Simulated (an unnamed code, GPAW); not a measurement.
## Sn chain with an H atom bridging one bond: current against bias, fitted and tested on a withheld row

System: Sn chain with an H atom bridging one bond, 12 Sn and 1 H in the cell. Cell as run: a = 9.000, b = 9.000, c = 33.200 Å, angles 90.0, 90.0, 90.0°, 13 atoms.

Method: unnamed-code plane waves; relaxation of the junction with the lead ends held; GPAW LCAO, PAW setups; Landauer transmission from Green's functions with principal layers (ASE), zero bias (GPAW 26.7.0). Settings shared by all rows: DZP basis, PBE, grid spacing 0.2 Å, smearing width 0.1 eV, energies (-2, 2, 0.025) eV, broadening 0.0001 eV, 1×1×3 SCF mesh, 14 k-points along the leads, period 8.25 Å, temperature 300 K. The run had no spin polarisation, so a magnetic state, which chains and small molecules with open shells often have, wasn't tested. Spin-orbit coupling is left out, which matters for the heavy atoms here. The currents use the zero-bias T(E) throughout, which holds only while the bias is small against the distance to the nearest feature.

Current through one cell, from the zero-bias transmission. not self-consistent under bias; the bias window is split evenly.

Computed values, one withheld:

```tsv
bias (V)	current (μA)
0.1	14.7
0.2	29.5
0.5	?
1	147.5
1.5	217.1
2	272.4
```

Fit the rows given and predict the current at bias = 0.5 V.

**Law.** With a transmission fixed at zero bias and a window split evenly, the current is odd in the bias: the first term is the conductance and the next ones follow the change of the transmission across the window. In symbols, I = c1 V + c3 V³ + c5 V⁵, with current in μA.

**Fit.** Least squares on 5 rows gives c1 = 147.627, c3 = 0.74409 and c5 = -0.90027.

```tsv
bias (V)	computed	fit	computed − fit
0.1	14.7	14.76	-0.06
0.2	29.5	29.53	-0.03
1	147.5	147.47	0.03
1.5	217.1	217.12	-0.02
2	272.4	272.40	0.00
```

In this fit the linear term is a conductance of 1.91 G₀ (G₀ = 77.48 μS).

**Prediction.** At bias = 0.5 V the law predicts 73.88 μA. The computed value is 73.7 μA, 0.18 below the prediction (0.2 % of it). The row lies between fitted rows, so this is an interpolation. The miss is 5.1 times the rms residual of the fit, 0.03.

The run (GPAW, transmission, PBE, LCAO, Sn12H, 13 atoms, k-mesh 1×1×3, basis dzp, transverse mesh 1×1) took 62 s on 1 thread of Arm Neoverse V1, shared host.

[Logs are printed without paths, hosts, clocks, repeated set-up lines and the standing remarks that a program may print on its own settings, such as how far it seeks lower states.]

[Hosts, paths, dates, database ids (printed as entryN), source tags and the programs' standing remarks are cut or masked in the printed files.]
